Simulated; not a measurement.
# Simulated STM of Cu(100)-(3x1)-Li, hollow site

Aim: Tersoff-Hamann images and vacuum spectra of Cu(100)-(3x1)-Li, hollow site.

Main program and level: unnamed code; plane-wave DFT, PBE-D3(BJ), built-in PAW, in the first sound run; inputs show where later runs differ.

## 1. Starting point

The cell holds 13 atoms: 12 Cu and 1 Li. Cell: a = 7.658 Å, b = 2.553 Å, c = 24.357 Å, α = 90.0°, β = 90.0°, γ = 90.0°. Vacuum lies along c.

## 2. Relaxing the slab

The structure is relaxed first, because levels and dipoles at a surface follow the positions of the outer atoms.

input.yaml reads:

```yaml
crystal:
  lattice:
    - [7.6579664403, 0.0, 0.0]
    - [0.0, 2.5526554801, 0.0]
    - [0.0, 0.0, 24.3572602812]
  atoms:
    - { symbol: Cu, position: [0.16666667, 0.5, 0.3489719247] }
    - { symbol: Cu, position: [0.5, 0.5, 0.3489719247] }
    - { symbol: Cu, position: [0.83333333, 0.5, 0.3489719247] }
    - { symbol: Cu, position: [0.0, 0.0, 0.4230771393] }
    - { symbol: Cu, position: [0.33333333, 0.0, 0.4230771393] }
    - { symbol: Cu, position: [0.66666667, 0.0, 0.4230771393] }
    - { symbol: Cu, position: [0.16666667, 0.5, 0.4971823539] }
    - { symbol: Cu, position: [0.5, 0.5, 0.4971823539] }
    - { symbol: Cu, position: [0.83333333, 0.5, 0.4971823539] }
    - { symbol: Cu, position: [0.0, 0.0, 0.5712875684] }
    - { symbol: Cu, position: [0.33333333, 0.0, 0.5712875684] }
    - { symbol: Cu, position: [0.66666667, 0.0, 0.5712875684] }
    - { symbol: Li, position: [0.1666666667, 0.5, 0.6510280753] }
kpoints:
  mp_grid: { grid: [4, 11, 1] }
hamiltonian:
  xc: pbe
  dispersion: d3bj
scf:
  occupations: { method: fermi_dirac, width: 0.1 }
  convergence: { dr2_threshold: 1.0e-08 }
efield:
  axis: 3
  dipole_correction: true
  ramp_position: 0.97
  ramp_width: 0.06
relax:
  f_tol: 0.015
  max_steps: 90
  constraints: [{ sites: [0, 1, 2, 3, 4, 5] }]
output:
  write_potential: true
  write_density: true
  volumetric_format: npy
```

On the command line:

```
$ dft run input.yaml --threads 4 --pin off --max-ram 6144MiB --backend cpu --events-out ev --progress --plain --runs-dir out
```

Numbers of over 12 decimals in the logs are rounded to 6 here.

Output:

```text
Engine: dft, aarch64-unknown-linux-gnu
Pseudopotentials: kind: paw
Pseudopotential: Cu, paw, valence charge 19, recommended cutoff 420 eV (normal), Cu.paw
Pseudopotential: Li, paw, valence charge 3, recommended cutoff 420 eV (normal), Li.paw
Functional definition: PBE
  parameter kappa = 0.804
  parameter beta = 0.066725
  exchange = pbe_x(kappa = kappa, mu = beta*pi^2/3)
  correlation = pbe_c(beta = beta)
Crystal: 13 atoms, lattice volume = 476.139 Å³
Basis set: ecut = 420 eV, 9357 PW (Γ), exchange–correlation on 108×36×360 points (8 copies of the dense FFT grid, shifted against one another)
Bands: 139, of which v1, the nominal top of the filled ones, is band 116 counted from 1 (115 counted from 0)
Symmetry: 4 space group operations
Space group: Pmm2 (ITA 25), of the structure as read, at distance tolerance 7.8e-5 Å
k-points: 18 of 44
Non-local potential: Cu, projectors of the file, l = 0: 3, l = 1: 2, l = 2: 3, l = 3: 1
Non-local potential: Li, projectors of the file, l = 0: 3, l = 1: 2, l = 2: 1
PAW form: soft (Blöchl's): semilocal exchange-correlation on the pseudo side does not see the compensation charge
PAW one-centre angular grid: Cu, 590 points (default); XC on 64 Gauss nodes
PAW one-centre angular grid: Li, 110 points (default); XC on 64 Gauss nodes
Initial density: superposition of atomic densities (neutral atoms: chi_scale 0, normalization atom), corrected by the library's trained network
Initial wavefunctions: pseudopotential atomic-orbital guess
Functional: x = pbe(κ = 0.804, μ = 0.219515), c = pbe(β = 0.066725)
SCF iter   1: F=—  HF=-79708.684603 eV  |F-HF|=—  |Δ(HF+E_count)|=         —  Δρ=2.53e-3  dr2=5.24e-1  ethr=1.77e-3  p=0.196 e·Å  D=7.44e-2 V/Å  ΔV_dip=-1.81 eV  dr2_dipole=1.70e-1  V_vac-E_F(+/−)=2.70/4.51 eV  ⟨swp⟩=7.2  Hψ=10369  notcnv=0  defer=86
efield: sawtooth ramp at fractional position 0.9700 (set: `efield.ramp_position`, or a place that a band, a saddle search or an elastic batch's reference lends), width 0.0600; the density the first Hamiltonian is built on has a dipole p = 0.196 e·Å; the dipole correction subtracts the counter field D = 7.44e-2 V/Å, which shifts the + side's vacuum level by -1.81 eV against the − side's; the planar-averaged density in the ramp window peaks in size at 3.4e-5 e/Å³
preconditioner: auto → LDOS  [metal: Δε(μ)=0.035 eV  Ē_g=7.263 eV  σ=0.100 eV  W_gap=0.09  n_scr=78 (ndim 8)  ℏωp=19.6 eV  f_vac=0.630  D(μ)=4.38/eV (n_scr^D=22)  β→1.0]
SCF iter   2: F=—  HF=-79708.674767 eV  |F-HF|=—  |Δ(HF+E_count)|=   9.84e-3  Δρ=3.09e-3  dr2=3.81e-2  ethr=2.27e-4  p=0.179 e·Å  D=6.81e-2 V/Å  ΔV_dip=-1.66 eV  dr2_dipole=2.47e-5  V_vac-E_F(+/−)=2.88/4.54 eV  ⟨swp⟩=2.5  Hψ=3095  notcnv=0  defer=181
SCF iter   3: F=—  HF=-79708.672986 eV  |F-HF|=—  |Δ(HF+E_count)|=   1.78e-3  Δρ=2.35e-3  dr2=1.58e-2  ethr=1.65e-5  p=0.177 e·Å  D=6.72e-2 V/Å  ΔV_dip=-1.64 eV  dr2_dipole=2.56e-5  V_vac-E_F(+/−)=2.90/4.54 eV  ⟨swp⟩=2.2  Hψ=3927  notcnv=0  defer=181
SCF iter   4: F=—  HF=-79708.670925 eV  |F-HF|=—  |Δ(HF+E_count)|=   2.06e-3  Δρ=9.56e-4  dr2=3.68e-3  ethr=6.84e-6  p=0.175 e·Å  D=6.67e-2 V/Å  ΔV_dip=-1.62 eV  dr2_dipole=3.09e-4  V_vac-E_F(+/−)=2.90/4.52 eV  ⟨swp⟩=2.1  Hψ=3533  notcnv=0  defer=181
SCF iter   5: F=—  HF=-79708.670635 eV  |F-HF|=—  |Δ(HF+E_count)|=   2.89e-4  Δρ=2.68e-4  dr2=3.42e-4  ethr=1.59e-6  p=0.175 e·Å  D=6.65e-2 V/Å  ΔV_dip=-1.62 eV  dr2_dipole=2.02e-5  V_vac-E_F(+/−)=2.91/4.53 eV  ⟨swp⟩=2.2  Hψ=3466  notcnv=0  defer=181
SCF iter   6: F=—  HF=-79708.670642 eV  |F-HF|=—  |Δ(HF+E_count)|=   6.97e-6  Δρ=8.87e-5  dr2=5.07e-5  ethr=1.48e-7  p=0.175 e·Å  D=6.64e-2 V/Å  ΔV_dip=-1.62 eV  dr2_dipole=2.83e-6  V_vac-E_F(+/−)=2.91/4.53 eV  ⟨swp⟩=2.0  Hψ=3523  notcnv=0  defer=181
SCF iter   7: F=—  HF=-79708.670678 eV  |F-HF|=—  |Δ(HF+E_count)|=   3.56e-5  Δρ=2.92e-5  dr2=5.45e-6  ethr=2.19e-8  p=0.174 e·Å  D=6.63e-2 V/Å  ΔV_dip=-1.62 eV  dr2_dipole=1.09e-7  V_vac-E_F(+/−)=2.92/4.53 eV  ⟨swp⟩=2.1  Hψ=3517  notcnv=0  defer=181
SCF iter   8: F=—  HF=-79708.671158 eV  |F-HF|=—  |Δ(HF+E_count)|=   4.80e-4  Δρ=3.49e-5  dr2=4.31e-6  ethr=2.36e-9  p=0.174 e·Å  D=6.62e-2 V/Å  ΔV_dip=-1.61 eV  dr2_dipole=1.13e-8  V_vac-E_F(+/−)=2.92/4.53 eV  ⟨swp⟩=2.6  Hψ=4098  notcnv=0  defer=179
SCF iter   9: F=—  HF=-79708.671159 eV  |F-HF|=—  |Δ(HF+E_count)|=   2.40e-7  Δρ=1.16e-5  dr2=7.13e-7  ethr=1.86e-9  p=0.174 e·Å  D=6.62e-2 V/Å  ΔV_dip=-1.61 eV  dr2_dipole=1.17e-8  V_vac-E_F(+/−)=2.92/4.53 eV  ⟨swp⟩=2.1  Hψ=3484  notcnv=0  defer=179
SCF iter  10: F=—  HF=-79708.671159 eV  |F-HF|=—  |Δ(HF+E_count)|=   4.10e-7  Δρ=5.26e-6  dr2=1.32e-7  ethr=3.09e-10  p=0.174 e·Å  D=6.62e-2 V/Å  ΔV_dip=-1.61 eV  dr2_dipole=5.29e-9  V_vac-E_F(+/−)=2.92/4.53 eV  ⟨swp⟩=2.5  Hψ=3493  notcnv=0  defer=179
SCF iter  11: F=—  HF=-79708.671159 eV  |F-HF|=—  |Δ(HF+E_count)|=   2.73e-7  Δρ=5.54e-6  dr2=1.15e-7  ethr=5.71e-11  p=0.174 e·Å  D=6.61e-2 V/Å  ΔV_dip=-1.61 eV  dr2_dipole=1.71e-9  V_vac-E_F(+/−)=2.92/4.53 eV  ⟨swp⟩=2.4  Hψ=4285  notcnv=0  defer=179
SCF iter  12: F=-79708.671159 eV  HF=-79708.671159 eV  |F-HF|=3.44e-8  |Δ(HF+E_count)|=   1.65e-7  Δρ=8.68e-7  dr2=7.15e-9  ethr=4.33e-12  p=0.174 e·Å  D=6.61e-2 V/Å  ΔV_dip=-1.61 eV  dr2_dipole=3.75e-10  V_vac-E_F(+/−)=2.92/4.53 eV  ⟨swp⟩=7.8  Hψ=17444  notcnv=0
SCF 1 converged in 12 iterations: F = -79708.671159 eV  dr2 = 7.15e-9
  greatest PAW one-centre occupation: 1.000 electrons in one spin orbital (limit 2), on the Cu atom at site 2 (counted from 0), in its partial waves of l = 0
relax step   1: F+E_penalty+E_count = -79708.67115945 eV  Δ(F+E_penalty+E_count) = +0.000e0 eV  max|allowed force component| = 4.144e-1 eV/Å  Δτ_max = 0.0000 Å  (12 SCF iters, accepted)
Initial density: handed on by an earlier stage of this run
Initial wavefunctions: those handed on with the density
iter 1 solved again at ethr=2.53e-5 eV; its pass at ethr=3.10e-3 eV (dr2=5.85e-2 eV) is discarded
SCF iter   1: F=—  HF=-79708.736559 eV  |F-HF|=—  |Δ(HF+E_count)|=         —  Δρ=2.70e-3  dr2=8.20e-2  ethr=2.53e-5  p=0.174 e·Å  D=6.61e-2 V/Å  ΔV_dip=-1.61 eV  dr2_dipole=4.62e-3  V_vac-E_F(+/−)=2.94/4.56 eV  ⟨swp⟩=2.0  Hψ=8524  notcnv=0  defer=196
[...]
SCF iter   1: F=—  HF=-79708.729340 eV  |F-HF|=—  |Δ(HF+E_count)|=         —  Δρ=6.99e-4  dr2=1.72e-3  ethr=6.68e-6  p=0.171 e·Å  D=6.50e-2 V/Å  ΔV_dip=-1.58 eV  dr2_dipole=1.45e-4  V_vac-E_F(+/−)=2.97/4.55 eV  ⟨swp⟩=3.5  Hψ=4753  notcnv=0  defer=203
efield: sawtooth ramp at fractional position 0.9700 (set: `efield.ramp_position`, or a place that a band, a saddle search or an elastic batch's reference lends), width 0.0600; the density the first Hamiltonian is built on has a dipole p = 0.171 e·Å; the dipole correction subtracts the counter field D = 6.50e-2 V/Å, which shifts the + side's vacuum level by -1.58 eV against the − side's; the planar-averaged density in the ramp window peaks in size at 2.6e-5 e/Å³
preconditioner: auto → LDOS  [metal: Δε(μ)=0.061 eV  Ē_g=7.510 eV  σ=0.100 eV  W_gap=0.15  n_scr=78 (ndim 8)  ℏωp=19.6 eV  f_vac=0.635  D(μ)=4.02/eV (n_scr^D=22)  β→1.0]
SCF iter   2: F=—  HF=-79708.728782 eV  |F-HF|=—  |Δ(HF+E_count)|=   5.58e-4  Δρ=3.96e-4  dr2=9.11e-4  ethr=7.44e-7  p=0.172 e·Å  D=6.54e-2 V/Å  ΔV_dip=-1.59 eV  dr2_dipole=3.25e-5  V_vac-E_F(+/−)=2.96/4.56 eV  ⟨swp⟩=2.0  Hψ=4486  notcnv=0  defer=200
SCF iter   3: F=—  HF=-79708.728795 eV  |F-HF|=—  |Δ(HF+E_count)|=   1.31e-5  Δρ=5.94e-4  dr2=1.02e-3  ethr=3.94e-7  p=0.172 e·Å  D=6.52e-2 V/Å  ΔV_dip=-1.59 eV  dr2_dipole=1.16e-6  V_vac-E_F(+/−)=2.97/4.56 eV  ⟨swp⟩=2.1  Hψ=4323  notcnv=0  defer=200
SCF iter   4: F=—  HF=-79708.728629 eV  |F-HF|=—  |Δ(HF+E_count)|=   1.66e-4  Δρ=1.01e-4  dr2=4.68e-5  ethr=3.94e-7  p=0.172 e·Å  D=6.52e-2 V/Å  ΔV_dip=-1.59 eV  dr2_dipole=1.18e-6  V_vac-E_F(+/−)=2.97/4.56 eV  ⟨swp⟩=2.0  Hψ=3387  notcnv=0  defer=200
SCF iter   5: F=—  HF=-79708.728633 eV  |F-HF|=—  |Δ(HF+E_count)|=   4.51e-6  Δρ=5.76e-5  dr2=1.10e-5  ethr=2.03e-8  p=0.171 e·Å  D=6.51e-2 V/Å  ΔV_dip=-1.59 eV  dr2_dipole=3.08e-7  V_vac-E_F(+/−)=2.97/4.56 eV  ⟨swp⟩=2.0  Hψ=3750  notcnv=0  defer=200
SCF iter   6: F=—  HF=-79708.729088 eV  |F-HF|=—  |Δ(HF+E_count)|=   4.54e-4  Δρ=2.08e-5  dr2=1.71e-6  ethr=4.78e-9  p=0.171 e·Å  D=6.51e-2 V/Å  ΔV_dip=-1.58 eV  dr2_dipole=9.39e-8  V_vac-E_F(+/−)=2.97/4.56 eV  ⟨swp⟩=2.0  Hψ=3860  notcnv=0  defer=200
SCF iter   7: F=—  HF=-79708.729089 eV  |F-HF|=—  |Δ(HF+E_count)|=   7.76e-7  Δρ=6.43e-6  dr2=2.71e-7  ethr=7.42e-10  p=0.171 e·Å  D=6.50e-2 V/Å  ΔV_dip=-1.58 eV  dr2_dipole=5.60e-8  V_vac-E_F(+/−)=2.97/4.56 eV  ⟨swp⟩=2.3  Hψ=4309  notcnv=0  defer=200
SCF iter   8: F=—  HF=-79708.729089 eV  |F-HF|=—  |Δ(HF+E_count)|=   1.95e-7  Δρ=7.92e-6  dr2=2.07e-7  ethr=1.17e-10  p=0.171 e·Å  D=6.50e-2 V/Å  ΔV_dip=-1.58 eV  dr2_dipole=4.17e-9  V_vac-E_F(+/−)=2.97/4.56 eV  ⟨swp⟩=3.4  Hψ=5149  notcnv=0  defer=200
SCF iter   9: F=—  HF=-79708.729089 eV  |F-HF|=—  |Δ(HF+E_count)|=   2.55e-8  Δρ=1.67e-6  dr2=1.51e-8  ethr=8.96e-11  p=0.171 e·Å  D=6.49e-2 V/Å  ΔV_dip=-1.58 eV  dr2_dipole=1.70e-9  V_vac-E_F(+/−)=2.97/4.56 eV  ⟨swp⟩=2.1  Hψ=3465  notcnv=0  defer=200
SCF iter  10: F=-79708.729089 eV  HF=-79708.729089 eV  |F-HF|=7.83e-9  |Δ(HF+E_count)|=   6.24e-8  Δρ=1.01e-6  dr2=4.52e-9  ethr=4.33e-12  p=0.171 e·Å  D=6.49e-2 V/Å  ΔV_dip=-1.58 eV  dr2_dipole=1.24e-10  V_vac-E_F(+/−)=2.97/4.56 eV  ⟨swp⟩=9.1  Hψ=15792  notcnv=0
SCF 4 converged in 10 iterations: F = -79708.729089 eV  dr2 = 4.52e-9
relax step   4: F+E_penalty+E_count = -79708.72908878 eV  Δ(F+E_penalty+E_count) = -6.476e-4 eV  max|allowed force component| = 4.398e-3 eV/Å  Δτ_max = 0.0129 Å  (10 SCF iters, accepted)
NSCF: frozen V_eff on 18 k-points
the band table was solved once a step of the walk had ended and its energy, with any forces and stress, was formed, with the checks that follow a solve (12602 applications of the Hamiltonian). They found nothing against the state; the energy, forces and stress were not computed again (output.eigenvalues in the input reference)
WARN: The input density's exchange-correlation potential varies sharply where the density is thin. Do not read a vacuum level from v_tot or v_xc, or from such a field of the output density. On a cell that repeats whose density bears no net charge and no dipole along the vacuum's axis use v_es (v_loc + v_h of the components); under efield.dipole_correction with no amplitude use v_es + v_field, which holds any external [...]
SCF converged after 10 iterations
Free energy (F): -79708.729089 eV
Harris-Foulkes:  -79708.729089 eV  (|F-HF|=7.83e-9)
Internal energy: -79708.593096 eV  (E = F + TS)
E sigma→0 (E₀):  -79708.661092 eV
Entropy (-TS):   -0.135993 eV (-10.461 meV/atom)
Fermi energy:    2.578373 eV
Dipole field:    D = 0.064918 V/Å  (p = 0.170819 e·Å, saw-weighted, corrected)
Work function:   Φ+ = 2.9750 eV   Φ− = 4.5562 eV
Levels:          The Fermi level and band energies are counted from a zero that moves with the ramp; work functions are not
--- Per-component energies (eV) ---
  E_band       = -7603.946165
  E_kinetic    = 3619.295994
  E_local      = -551014.747041  (includes V_loc(G=0)·N_el)
  E_nonlocal   = 4659.924538
  E_hartree    = 270985.149007
  E_xc         = -1078.472915
  E_vxc        = -1391.070052  (∫ρ·V_xc dr)
  E_paw        = -19990.086005  (= ΣΔE_a)
  E_vpaw       = -5461.752402  (= ΣTr[D̂ρ^β])
  E_aug_tail   = 0.003378  (compensation charges beyond the density's cutoff)
  E_efield     = 0.005545  (sawtooth field / dipole correction)
  E_vefield    = 14.073243  (∫n·V_field dr)
  E_ewald      = 213115.574372
  E_disp       = -5.239967  (pairwise vdW)
  E_smearing   = -0.135993  (= −TS)
  E_closure    = -0.000000  (closes the sum)
  Σ components = -79708.729089   (vs F -79708.729089, Δ=0.00e0)
--- Forces (eV/Å), atoms counted from 1 ---
  atom   1  Cu     0.00000000     0.00000000     0.26599031
  atom   2  Cu    -0.00531595     0.00000000     0.25215611
  atom   3  Cu     0.00531595     0.00000000     0.25215611
  atom   4  Cu    -0.01466488     0.00000000    -0.23060687
  atom   5  Cu     0.01466488     0.00000000    -0.23060687
  atom   6  Cu     0.00000000     0.00000000    -0.30354862
  atom   7  Cu     0.00000000     0.00000000     0.00439814
  atom   8  Cu     0.00035098     0.00000000    -0.00184454
  atom   9  Cu    -0.00035098     0.00000000    -0.00184454
  atom  10  Cu    -0.00097283     0.00000000    -0.00340036
  atom  11  Cu     0.00097283     0.00000000    -0.00340036
  atom  12  Cu     0.00000000     0.00000000     0.00081214
  atom  13  Li     0.00000000     0.00000000    -0.00027681
  max |Σ_I F_I| component: 1.62e-5 eV/Å
--- Band table (eV; the first three rows and the last of 18) ---
  k-point 0: bands = [... 112 lower, 1.0676, 1.0906, 1.1105, 1.1312, 1.5030, 1.7826, 2.0519, 3.0187, ... 19 higher]
  k-point 1: bands = [... 112 lower, 1.0602, 1.0913, 1.1018, 1.1337, 1.8465, 2.1053, 2.3602, 3.2957, ... 19 higher]
  k-point 2: bands = [... 112 lower, 1.0687, 1.1224, 1.4402, 1.4518, 2.4811, 2.7947, 3.0506, 3.9481, ... 19 higher]
  k-point 17: bands = [... 112 lower, 2.7386, 3.5750, 3.6341, 3.6503, 3.9405, 4.0607, 4.7530, 4.8558, ... 19 higher]
--- Relaxed structure (4 steps of the walk, 4 accepted, 0 SCFs on fresh bases) ---
  F+E_penalty+E_count = -79708.72908878 eV   max|allowed force component| = 4.398e-3 eV/Å
  atoms:
    - { symbol: Cu, position: [0.166667, 0.5, 0.3489719247] }
    - { symbol: Cu, position: [0.500000, 0.5, 0.3489719247] }
    - { symbol: Cu, position: [0.833333, 0.5, 0.3489719247] }
    - { symbol: Cu, position: [1.6666666615193186e-9, 0.0, 0.423077] }
    - { symbol: Cu, position: [0.333333, 0.0, 0.423077] }
    - { symbol: Cu, position: [0.666667, 0.0, 0.423077] }
    - { symbol: Cu, position: [0.166667, 0.5, 0.495852] }
    - { symbol: Cu, position: [0.500983, 0.5, 0.496135] }
    - { symbol: Cu, position: [0.832350, 0.5, 0.496135] }
    - { symbol: Cu, position: [-0.00264123, 0.0, 0.568289] }
    - { symbol: Cu, position: [0.335975, 0.0, 0.568289] }
    - { symbol: Cu, position: [0.666667, 0.0, 0.568956] }
    - { symbol: Li, position: [0.166667, 0.5, 0.640174] }
```

Run time: 3.2 min. Hardware: 4 threads of Arm Neoverse V1, shared host; peak memory 1.9 GiB.

Step by step:

| step | energy less that of the first step (eV) | largest force component (eV/Å) |
| --- | --- | --- |
| 1 | 0.0000 | 0.4144 |
| 2 | -0.0497 | 0.0936 |
| 3 | -0.0573 | 0.0370 |
| 4 | -0.0579 | 0.0044 |

Forces are held to the 4 operations that the run works with; a distortion that breaks them can't arise in this run.

The atoms that moved most (Å):

| atom | dx | dy | dz | length |
| --- | --- | --- | --- | --- |
| Li13 | 0.000 | 0.000 | -0.264 | 0.264 |
| Cu11 | 0.020 | 0.000 | -0.073 | 0.076 |
| Cu10 | -0.020 | 0.000 | -0.073 | 0.076 |
| Cu12 | 0.000 | 0.000 | -0.057 | 0.057 |
| Cu7 | 0.000 | 0.000 | -0.032 | 0.032 |
| Cu8 | 0.008 | 0.000 | -0.026 | 0.027 |
| Cu9 | -0.008 | 0.000 | -0.026 | 0.027 |

Numbers from this step:

```yaml
energy_at_zero_smearing: -79708.6611 eV
work_function_upper_face: 2.975 eV
work_function_lower_face: 4.556 eV
dipole_along_the_normal: 0.1708 e·Å
step_between_the_vacuum_levels: -1.581 eV
```

The relaxation took 4 steps and lowered the energy by 0.058 eV; the largest force on the free atoms ends at 0.0044 eV/Å.

The work function of the upper face is 2.98 eV.

(Part 1 of 3 ends here.)

[Logs are printed without paths, hosts, clocks, repeated set-up lines and the standing remarks that a program may print on its own settings, such as how far it seeks lower states.]

[Hosts, paths, dates, database ids (printed as entryN), source tags and the programs' standing remarks are cut or masked in the printed files.]
